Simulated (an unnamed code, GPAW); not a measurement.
# Polarising 1T-HgBrI monolayer with a field along the normal

The dipole of the cell at several fields, atoms fixed. What does the strongest field give, and what length does the slope stand for?

How it was computed: GPAW 26.7.0, plane waves (400 eV), PAW setups, PBE, 9×9 mesh, a dipole layer in the vacuum; geometry relaxed without an applied field with the unnamed code. The cell's area is 15.77 Å², and e/ε0 = 180.95 V Å.

The runs, one held back:

```
field (V/Å)  dipole (e Å)
       −0.2       −0.1305
       −0.1       −0.0860
      −0.05       −0.0637
       0.05       −0.0191
        0.1        0.0032
        0.2        0.0478
        0.3             ?
```

Q: What is the dipole at 0.3 V/Å?

**Working.** A line through the 6 points has the slope α = 0.446 e Å per V/Å and the intercept p₀ = −0.0414 e Å (r.m.s. residual 2.7e−05). At 0.3 V/Å it gives p = −0.0414 + 0.446 × 0.3 = 0.0924 e Å; the run gives 0.0924 e Å, so the response stays linear to 0.1 % of the induced part. Dividing by ε0 and the area: α/(ε0 A) = 0.446 × 180.95 / 15.77 = 5.12 Å, against 3.31 Å between the outer nuclei. For a gapped layer this length is t(1 − 1/ε), so it fixes ε only once a thickness t is chosen.

**Limits.** This is the electronic response alone; ions that move would add to it in polar layers. No run was spin-polarised, so magnetic states weren't tested. Spin-orbit coupling is left out, which matters for the heavier atoms here.

Wall times in the study that this comes from, which may hold more runs than are used here (PBE, HgIBr, 3 atoms), on shared hosts:

| program | run | k-mesh | cutoff | hardware | runs | wall time |
| --- | --- | --- | --- | --- | --- | --- |
| unnamed code | cell relaxation | 9×9×1 | 420 eV | 4 threads of AMD EPYC 9R14 (Zen 4) | 1 | 24 s |

[Logs are printed without paths, hosts, clocks, repeated set-up lines and the standing remarks that a program may print on its own settings, such as how far it seeks lower states.]
